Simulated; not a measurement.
## 1T-VClI bilayer (AB) in a perpendicular field

Wanted: the out-of-plane response of the 1T-VClI bilayer (AB). A positive field points along +c.

Main program and level: unnamed code; plane-wave DFT, PBE+U-D3(BJ), built-in PAW.

Most raw output is cut from this account.

### 1. The structure

The cell holds 6 atoms: 2 I, 2 V and 2 Cl. Cell: a = 3.783 Å, b = 3.783 Å, c = 49.611 Å, α = 90.0°, β = 90.0°, γ = 120.0°. Regions: layer 1: 1T-VClI, 3 atoms (1 I, 1 V and 1 Cl); layer 2: 1T-VClI, 3 atoms (1 I, 1 V and 1 Cl). Vacuum lies along c.

### 2. Relaxing the slab

The starting cell is a guess, so the in-plane lattice and the atoms are relaxed first, with the slab cut off from its images along the normal.

Input file input.yaml:

```yaml
crystal:
  lattice:
    - [3.7825655, 0.0, 0.0]
    - [-1.89128275, 3.2757978145, 0.0]
    - [0.0, 0.0, 49.6111348629]
  atoms:
    - { symbol: I, position: [0.6666666667, 0.3333333333, 0.4061588201] }
    - { symbol: V, position: [0.0, 0.0, 0.443491658], spin: 1.0 }
    - { symbol: Cl, position: [0.3333333333, 0.6666666667, 0.4677491756] }
    - { symbol: I, position: [0.0, 0.0, 0.5322508244] }
    - { symbol: V, position: [0.3333333333, 0.6666666667, 0.5695836623], spin: -1.0 }
    - { symbol: Cl, position: [0.6666666667, 0.3333333333, 0.5938411799] }
  periodic: [true, true, false]
magnetization:
  spin_polarized: true
kpoints:
  mp_grid: { grid: [12, 12, 1] }
hamiltonian:
  xc: pbe
  dispersion: d3bj
  hubbard: { sites: [{ species: V, l: d, u_eff: 3.0 }] }
scf:
  occupations: { method: fermi_dirac, width: 0.05 }
  convergence: { dr2_threshold: 1.0e-09 }
relax:
  f_tol: 0.004
  max_steps: 90
  cell: {}
output:
  write_potential: true
  write_density: true
  volumetric_format: npy
```

The run is started by

```bash
dft run input.yaml --threads 4 --pin off --max-ram 6144MiB --backend cpu --events-out ev --progress --plain --runs-dir out
```

Run time: 5.9 min. Hardware: 4 threads of Arm Neoverse V2, shared host; peak memory 2 GiB.

The steps of the relaxation:

| step | energy less that of the first step (eV) | largest force component (eV/Å) | volume (Å³) |
| --- | --- | --- | --- |
| 1 | 0.0000 | 0.8663 | 614.73 |
| 2 | -0.1202 | 0.2908 | 640.37 |
| 3 | -0.1420 | 0.1850 | 646.59 |
| 4 | -0.1487 | 0.0624 | 648.70 |
| 5 | -0.1498 | 0.0301 | 650.32 |
| 6 | -0.1501 | 0.0021 | 652.73 |
| 7 | -0.1502 | 0.0010 | 652.98 |
| 8* | -0.1517 | 0.0011 | 652.98 |
| 8* | -0.1517 | 0.0011 | 652.98 |

Relaxation steps marked * repeat the geometry before them on a plane-wave basis chosen anew for their cell, so energy and pressure can jump there.

Forces are held to the 6 operations that the run works with; a distortion that breaks them can't arise in this run.

```csv
cell as run,before,after,change
a (Å),3.783,3.898,+3.1 %
b (Å),3.783,3.898,+3.1 %
```

The atoms that moved most (Å, along periodic axes as changes of fractional coordinates times the final cell, across vacuum about the mean position):

```csv
atom,dx,dy,dz,length
I1,0.000,0.000,0.081,0.081
V5,0.000,0.000,-0.080,0.080
I4,0.000,0.000,0.049,0.049
V2,0.000,0.000,-0.043,0.043
Cl6,0.000,0.000,-0.016,0.016
Cl3,0.000,0.000,0.008,0.008
```

The relaxed structure:

```cif
data_structure
_symmetry_space_group_name_H-M 'P 1'
_symmetry_Int_Tables_number 1
_cell_length_a 3.8985
_cell_length_b 3.8985
_cell_length_c 49.6111
_cell_angle_alpha 90.000
_cell_angle_beta 90.000
_cell_angle_gamma 120.000
_cell_volume 652.98
loop_
_atom_site_label
_atom_site_type_symbol
_atom_site_fract_x
_atom_site_fract_y
_atom_site_fract_z
_atom_site_occupancy
I1 I 0.66667 0.33333 0.40779 1
V2 V 0.00000 0.00000 0.44263 1
Cl3 Cl 0.33333 0.66667 0.46792 1
I4 I 0.00000 0.00000 0.53323 1
V5 V 0.33333 0.66667 0.56798 1
Cl6 Cl 0.66667 0.33333 0.59353 1
```

This step gave:

| Item | Value |
| --- | --- |
| site moments | -0.04283, 2.568, -0.01158, 0.04269, -2.573, 0.01210 μB |
| gap on the k-mesh | 2.721 eV |

Site moment by atom:

```
atom  site moment (μB)
  I1             -0.04
  V2              2.57
 Cl3             -0.01
  I4              0.04
  V5             -2.57
 Cl6              0.01
```

The lattice constant a goes from 3.783 to 3.898 Å.

### 3. Atoms held, field 0

A sawtooth potential applies the field, turning back in the middle of the vacuum. With the dipole correction the typed value is the field outside the slab. The induced dipole is small, so the SCF threshold is tight.

The cell differs from the one that the last finished run ended in (c 49.611 → 27.215 Å).

Input file input.yaml:

```yaml
crystal:
  lattice:
    - [3.8984854956, 0.0, 0.0]
    - [-1.9492427478, 3.3761874754, 0.0]
    - [0.0, 0.0, 27.2146312398]
  atoms:
    - { symbol: I, position: [0.6666666667, 0.3333333333, 0.3307044626], spin: -0.04 }
    - { symbol: V, position: [0.0, 0.0, 0.3942209303], spin: 2.57 }
    - { symbol: Cl, position: [0.3333333333, 0.6666666667, 0.4403176085], spin: -0.01 }
    - { symbol: I, position: [0.0, 0.0, 0.5593752857], spin: 0.04 }
    - { symbol: V, position: [0.3333333333, 0.6666666667, 0.622716702], spin: -2.57 }
    - { symbol: Cl, position: [0.6666666667, 0.3333333333, 0.6692955374], spin: 0.01 }
magnetization:
  spin_polarized: true
kpoints:
  mp_grid: { grid: [12, 12, 1] }
  band_path:
    path: [[0, 0, 0], [0.5, 0, 0], [0.33333333, 0.33333333, 0], [0, 0, 0]]
    npoints: 16
hamiltonian:
  xc: pbe
  dispersion: d3bj
  hubbard: { sites: [{ species: V, l: d, u_eff: 3.0 }] }
scf:
  occupations: { method: fermi_dirac, width: 0.02585 }
  convergence: { dr2_threshold: 1.0e-10 }
efield:
  axis: 3
  dipole_correction: true
  ramp_position: 0.97
  ramp_width: 0.06
  amplitude: 0
output:
  dos: { projected: true, e_range: [-6, 5] }
  bader: true
  write_potential: true
  write_density: true
  volumetric_format: npy
  elf: true
```

Run time: 55 s. Hardware: 4 threads; peak memory 1.6 GiB.

Numbers from this step:

* site moments: -0.04282, 2.568, -0.01158, 0.04269, -2.573, 0.01210 μB
* dipole along the normal: -0.06327 e·Å
* gap along the path: 2.714 eV
* step between the vacuum levels: 0.8699 eV
* ionisation energy, upper face: 6.409 eV
* electron affinity, upper face: 3.695 eV
* ionisation energy, lower face: 5.539 eV
* gap, the smaller of path and mesh: 2.714 eV

Running mean over a fixed 2.7 Å (it still follows the layers) of the planar mean; the ramp of the sawtooth is left out. Electron's electrostatic potential energy less the Fermi level against z:

z (Å), electron's electrostatic potential energy less the Fermi level (eV) and a bar from the least value:
```
        4       4.19 ############################
        5       4.19 ############################
        6       4.13 ###########################
        7       3.17 #########################
        8       0.54 #################
        9      -2.48 #########
       10      -4.59 ###
       11      -5.54 
       12      -3.15 #######
       13       0.27 ################
       14       1.13 ###################
       15      -1.40 ############
       16      -3.91 #####
       17      -5.06 #
       18      -3.48 ######
       19       0.38 #################
       20       4.16 ###########################
       21       5.03 ##############################
       22       5.06 ##############################
       23       5.06 ##############################
       24       5.06 ##############################
```

The density of states has structure finer than the step of the table below, so its rows give means over 0.2 eV, whole bins alone (the curve runs from -6 to 3.35 eV). Peaks (eV: height): total -5.26: 12.9, -4.79: 15.9, -4.46: 13.9, -4.26: 30.6, -3.74: 15.3, -1.97: 15.9, -1.92: 14.1; up -4.79: 13.2, -4.73: 9.60, -4.46: 11.4, -3.74: 14.6, -3.49: 9.68, -1.92: 13.3, 3.24: 9.39; down -5.26: 11.0, -4.26: 28.4, -3.93: 8.77, -2.06: 11.0, -1.97: 8.65, -1.51: 9.73, 3.10: 9.79.

Density of states against energy, zero at the Fermi level of the run, which the smearing sets inside the gap; means over each step; values in states/eV a cell:

```
energy (eV)  total       up   down
       -5.8   3.73     1.64   2.09
       -5.6   5.28     1.93   3.35
       -5.4   7.32     3.74   3.59
       -5.2   7.01     2.55   4.46
       -5.0   7.18     2.89   4.29
       -4.8   9.14     5.82   3.32
       -4.6   6.88     3.09   3.80
       -4.4   7.91     4.99   2.92
       -4.2   9.41     2.83   6.58
       -4.0   5.18     2.26   2.92
       -3.8   4.73     3.46   1.26
       -3.6   4.70     3.50   1.20
       -3.4   7.48     4.23   3.25
       -3.2   7.59     3.22   4.38
       -3.0   6.45     2.27   4.18
       -2.8   8.52     4.55   3.98
       -2.6   5.42     2.79   2.63
       -2.4   6.27     4.83   1.43
       -2.2   3.86     3.07  0.792
       -2.0   11.0     6.34   4.68
       -1.8   4.79     3.39   1.40
       -1.6   5.29    0.385   4.91
       -1.4   3.52  0.00459   3.51
       -1.2      0        0      0
       -1.0      0        0      0
       -0.8      0        0      0
       -0.6      0        0      0
       -0.4      0        0      0
       -0.2      0        0      0
        0.0      0        0      0
        0.2      0        0      0
        0.4      0        0      0
        0.6      0        0      0
        0.8      0        0      0
        1.0      0        0      0
        1.2      0        0      0
        1.4   3.03     3.03      0
        1.6   3.55     3.55      0
        1.8   5.73     2.42   3.32
        2.0   3.33        0   3.33
        2.2   3.49        0   3.49
        2.4   1.67   0.0131   1.66
        2.6   3.46    0.596   2.86
        2.8   5.82     1.53   4.30
        3.0   7.70     3.27   4.43
        3.2   8.65     4.91   3.74
```

Projected DOS per atom over height of the atomic layer and energy from the Fermi level. Layers: I V Cl I V Cl from below.

Ten even steps from '_' (0.00 states/eV) to '@' (3.58 states/eV), each cell a mean:
```
__@@____%%__
__%%____::__
__::____==__
__==____**__
__**________
____________
____________
____________
____________
____________
____________
______--%%__
--%%__::**__
::**__--..__
--..__@@::::
@@::::--__..
==....--__::
--__......%%
::..##..__##
..__##--..##
--..##....==
....++____..
```
Columns: height of the atomic layer (Å) from 9 to 18.2 (not evenly spaced); rows upwards: energy from the Fermi level (eV) from -5.96 to 3.31.

Projected DOS per atom, spin up over height of the atomic layer and energy from the Fermi level. Layers: I V Cl I V Cl from below.

Ten even steps from '0' (0.00 states/eV) to '9' (2.97 states/eV), each cell a mean:
```
000090
000020
000000
050000
070000
000000
000000
000000
000000
000000
000000
000000
390100
070300
110601
511100
310202
000006
213104
004204
104002
113000
```
Columns: height of the atomic layer (Å) from 9 to 18.2 (not evenly spaced); rows upwards: energy from the Fermi level (eV) from -5.96 to 3.31.

Projected DOS per atom, spin down over height of the atomic layer and energy from the Fermi level. Layers: I V Cl I V Cl from below.

Ten even steps from '0' (0.00 states/eV) to '9' (3.16 states/eV), each cell a mean:
```
090000
090000
020040
000070
000000
000000
000000
000000
000000
000000
000000
000390
000070
100110
300511
601200
100100
201114
005003
003103
204112
002001
```
Columns: height of the atomic layer (Å) from 9 to 18.2 (not evenly spaced); rows upwards: energy from the Fermi level (eV) from -5.96 to 3.31.

Deep bands are left out, so band numbers here count from the lowest band kept and differ from the log's. The electronic bands at the labelled points (eV, zero at the Fermi level of the run, which the smearing sets inside the gap; # counts the bands kept):

```
  point  up #14  up #15  up #16  up #17  down #13  down #14  down #15  down #16
      Γ   -1.50   -1.50    1.72    1.72     -1.73     -1.50     -1.50      2.14
halfway   -1.91   -1.85    1.40    1.68     -2.07     -1.50     -1.43      1.82
      M   -2.13   -2.04    1.71    1.84     -2.07     -1.70     -1.62      2.13
halfway   -2.21   -1.96    1.45    1.87     -1.97     -1.78     -1.54      1.87
      K   -2.22   -1.91    1.36    1.87     -2.00     -1.79     -1.49      1.79
halfway   -2.01   -1.82    1.44    1.57     -2.09     -1.57     -1.41      1.87
      Γ   -1.50   -1.50    1.72    1.72     -1.73     -1.50     -1.50      2.14
```

Spin density in the ca plane at fractional y = 0.000, with atoms of V and I within 0.2 Å of it.

Values in e/Å³, 6 rows by 16 columns, each cell a mean:
```
 0.0  0.0  0.0  0.0  0.0  0.0  0.0  0.0  0.6  0.9  0.1  0.0  0.0  0.0  0.0  0.0
 0.0  0.0  0.0  0.0  0.0  0.0  0.0  0.0  0.1  0.1  0.0  0.0  0.0  0.0  0.0  0.0
 0.0  0.0  0.0  0.0  0.0  0.0  0.0  0.0  0.0  0.0  0.0  0.0  0.0  0.0  0.0 -0.1
 0.0  0.0  0.0  0.0  0.0  0.0  0.0  0.0  0.0  0.0  0.0  0.0  0.0  0.0  0.0 -0.1
 0.0  0.0  0.0  0.0  0.0  0.0  0.0  0.0  0.1  0.2  0.0  0.0  0.0  0.0  0.0  0.0
 0.0  0.0  0.0  0.0  0.0  0.0  0.0  0.0  0.9  1.4  0.1  0.0  0.0  0.0  0.0  0.0
```
Columns run along c (16.0 Å, from fractional 0.07 to 0.66 of the cell), rows up along a (3.9 Å). Atoms in or near the plane, at fractional coordinates: V at (0.39, 0.00), I at (0.56, 0.00).

Electrostatic potential energy in the ca plane at fractional y = 0.000, with atoms of V and I within 0.2 Å of it. With pseudopotentials it is smooth inside the atoms' cores, unlike the true potential.

Ten even steps from '0' (-23 eV) to '9' (6 eV), each cell a mean:
```
99999999999999999999973000037899985279615899
99999999999999999999886200168999997312137899
99999999999999999998887765788999998754578888
99999999999999999987778888888999999988888777
99999999999999999876568899888899999999987767
99999999999999999876678888888899999999988777
99999999999999999988788877888999999877788888
99999999999999999999887522478999998521257888
99999999999999999999985000048999986146316899
99999999999999999999972000027899984289814899
```
Columns run along c (16.0 Å, from fractional 0.07 to 0.66 of the cell; values clipped at the 3rd and 97th percentile), rows up along a (3.9 Å). Atoms in or near the plane, at fractional coordinates: V at (0.39, 0.00), I at (0.56, 0.00).

ELF in the ca plane at fractional y = 0.000, with atoms of V and I within 0.2 Å of it. It is the smooth field of the valence electrons, not physical close to the nuclei.

Ten even steps from '0' (0.00) to '9' (0.78), each cell a mean:
```
00000000000000011148998410005997324785100000
00000000000001233213763111002898767883101110
00000000000135677731111344200489889851123443
00000000001368999873114787510135676421137886
00000000002479988884125898620000111111148997
00000000002479998873125888620012333211138997
00000000001247888852112566300268888631125765
00000000000013455421431122001799878972112221
00000000000000112226985210004997546784100000
00000000000000001259999520005996343685100000
```
Columns run along c (16.0 Å, from fractional 0.12 to 0.71 of the cell), rows up along a (3.9 Å). Atoms in or near the plane, at fractional coordinates: V at (0.39, 0.00), I at (0.56, 0.00).

The gap is 2.71 eV, with the valence edge 6.41 eV and the conduction edge 3.69 eV under the upper vacuum level. Spin-orbit coupling, left out in this run, matters for the bands of elements this heavy.

### 4. Atoms held, field 0.1 V/Å

Edit input.yaml of step 3 so:

```diff
@@ -29,8 +29,6 @@
   dipole_correction: true
-  ramp_position: 0.97
-  ramp_width: 0.06
-  amplitude: 0
+  ramp_position: 0.953
+  ramp_width: 0.0805
+  amplitude: 0.1
 output:
-  dos: { projected: true, e_range: [-6, 5] }
-  bader: true
   write_potential: true
@@ -38,2 +36 @@
   volumetric_format: npy
-  elf: true
```

The job ended after 50 s (4 threads; peak memory 1.6 GiB; 3.3 min of CPU time).

The dipole is 0.00235 e·Å, 0.0656 e·Å from its value without field, and the gap 2.538 eV.

### 5. Atoms held, field -0.1 V/Å

Edit input.yaml of step 4 so:

```diff
@@ -31,3 +31,3 @@
   ramp_width: 0.0805
-  amplitude: 0.1
+  amplitude: -0.1
 output:
```

Run time: 47 s. Hardware: 4 threads; peak memory 1.6 GiB; 3.1 min of CPU time.

The dipole is -0.129 e·Å, -0.0656 e·Å from its value without field, and the gap 2.888 eV.

### 6. Single point, field 0.5 V/Å

Edit input.yaml of step 5 so:

```diff
@@ -29,5 +29,5 @@
   dipole_correction: true
-  ramp_position: 0.953
-  ramp_width: 0.0805
-  amplitude: -0.1
+  ramp_position: 0.8929
+  ramp_width: 0.2005
+  amplitude: 0.5
 output:
```

The job ended after 55 s (4 threads; peak memory 1.6 GiB; 3.6 min of CPU time).

The dipole is 0.266 e·Å, 0.329 e·Å from its value without field, and the gap 1.835 eV.

### 7. Single point, field -0.3 V/Å

Edit input.yaml of step 6 so:

```diff
@@ -29,6 +29,8 @@
   dipole_correction: true
-  ramp_position: 0.8929
-  ramp_width: 0.2005
-  amplitude: 0.5
+  ramp_position: 0.9503
+  ramp_width: 0.0857
+  amplitude: -0.3
 output:
+  dos: { projected: true, e_range: [-6, 5] }
+  bader: true
   write_potential: true
@@ -36 +38,2 @@
   volumetric_format: npy
+  elf: true
```

The job ended after 55 s (4 threads; peak memory 1.6 GiB; 3.6 min of CPU time).

The dipole is -0.260 e·Å, -0.197 e·Å from its value without field, and the gap 3.016 eV.

### 8. Response, atoms held

This step: plane-wave DFT, PBE+U-D3(BJ), built-in PAW; response to a field along the normal, atoms held.

The dipoles give the slope, and the difference of two potentials shows where the field is screened.

This step gave:

```yaml
equivalent_conductor_thickness_p_eps_0ae: 9.019 Å
distance_between_the_outer_atoms: 9.215 Å
```

The dipole of the cell by applied field:

```
applied field (V/Å)  dipole of the cell (e·Å)
             -0.300                    -0.260
             -0.100                    -0.129
              0.000                   -0.0633
              0.100                   0.00235
              0.500                     0.266
```

Local field over the applied field, running mean. From the potentials at -0.1 and 0.1 V/Å; running mean over 2.5 Å. The local field over applied field by z:

z (Å), local field over applied field and a bar from the least value:
```
        5      0.995 ##############################
        6      0.958 #############################
        7      0.773 ######################
        8      0.435 ##########
        9      0.158 #
       10      0.139 
       11      0.196 ##
       12      0.314 ######
       13      0.461 ###########
       14      0.419 ##########
       15      0.196 ##
       16      0.134 
       17      0.179 ##
       18      0.285 #####
       19      0.532 ##############
       20      0.832 ########################
       21      0.976 #############################
       22      0.998 ##############################
       23      1.000 ##############################
```

Electrons, planar mean, per unit field. Induced electron density against z:

```
z (Å)  induced electron density (e/Å³ per V/Å)
    5                                   2.0e-5
    6                                   1.9e-4
    7                                  0.00139
    8                                  0.00331
    9                                   9.0e-4
   10                                 -0.00165
   11                                   5.3e-4
   12                                 -0.00114
   13                                 -0.00208
   14                                  0.00277
   15                                  0.00138
   16                                  -9.6e-4
   17                                   6.2e-5
   18                                  -5.1e-4
   19                                 -0.00328
   20                                  -9.6e-4
   21                                  -1.0e-4
   22                                  -8.2e-6
   23                                  -5.8e-7
```

By hand: between -0.1 and 0.1 V/Å the dipole changes by 0.1312 e·Å, a slope of 0.6560 e·Å²/V. A perfect conductor of thickness t has p = ε₀AEt, so t = 180.95 × 0.6560 / 13.162 = 9.02 Å (e/ε₀ = 180.95 V·Å, A in Å²).

The induced dipole is that of a conductor 9.02 Å thick.

### 9. Relaxing in the field, field 0.1 V/Å

This step: plane-wave DFT, PBE+U-D3(BJ), built-in PAW.

Now the atoms may follow the field. A weak field makes forces of meV/Å to tens of meV/Å, so the force tolerance is set well below the usual one.

Edit input.yaml of step 7 so:

```diff
@@ -16,5 +16,2 @@
   mp_grid: { grid: [12, 12, 1] }
-  band_path:
-    path: [[0, 0, 0], [0.5, 0, 0], [0.33333333, 0.33333333, 0], [0, 0, 0]]
-    npoints: 16
 hamiltonian:
@@ -29,8 +26,9 @@
   dipole_correction: true
-  ramp_position: 0.9503
-  ramp_width: 0.0857
-  amplitude: -0.3
+  ramp_position: 0.953
+  ramp_width: 0.0805
+  amplitude: 0.1
+relax:
+  f_tol: 0.001
+  max_steps: 60
 output:
-  dos: { projected: true, e_range: [-6, 5] }
-  bader: true
   write_potential: true
@@ -38,2 +36 @@
   volumetric_format: npy
-  elf: true
```

Run time: 1.9 min. Hardware: 4 threads; peak memory 1.3 GiB; 7.3 min of CPU time.

Hardly anything moved in the relaxation; the energy changed by under 0.2 meV an atom.

Numbers from this step:

- site moments: -0.04228, 2.567, -0.01165, 0.04214, -2.571, 0.01216 μB
- gap on the k-mesh: 2.557 eV
- dipole along the normal: 0.004795 e·Å

The relaxation took 6 steps and lowered the energy by 1.2e-4 eV; the largest force on the free atoms ends at 5.3e-4 eV/Å.

The dipole is 0.00480 e·Å, 0.0681 e·Å from its value without field, and the gap on the mesh 2.557 eV.

[end of part 1 of 2]

[Logs are printed without paths, hosts, clocks, repeated set-up lines and the standing remarks that a program may print on its own settings, such as how far it seeks lower states.]

[Hosts, paths, dates, database ids (printed as entryN), source tags and the programs' standing remarks are cut or masked in the printed files.]

[Maps of the electrostatic potential energy from the program leave out the sawtooth potential of an applied field or a dipole correction, so their vacuum need not be flat; planar profiles and work functions include it.]

[The density of states shown here was stored with 400 of the rows of the run's finer table, so its peaks can read low, often by over a quarter, or be missed, and its means over a window can be off by a tenth or more.]
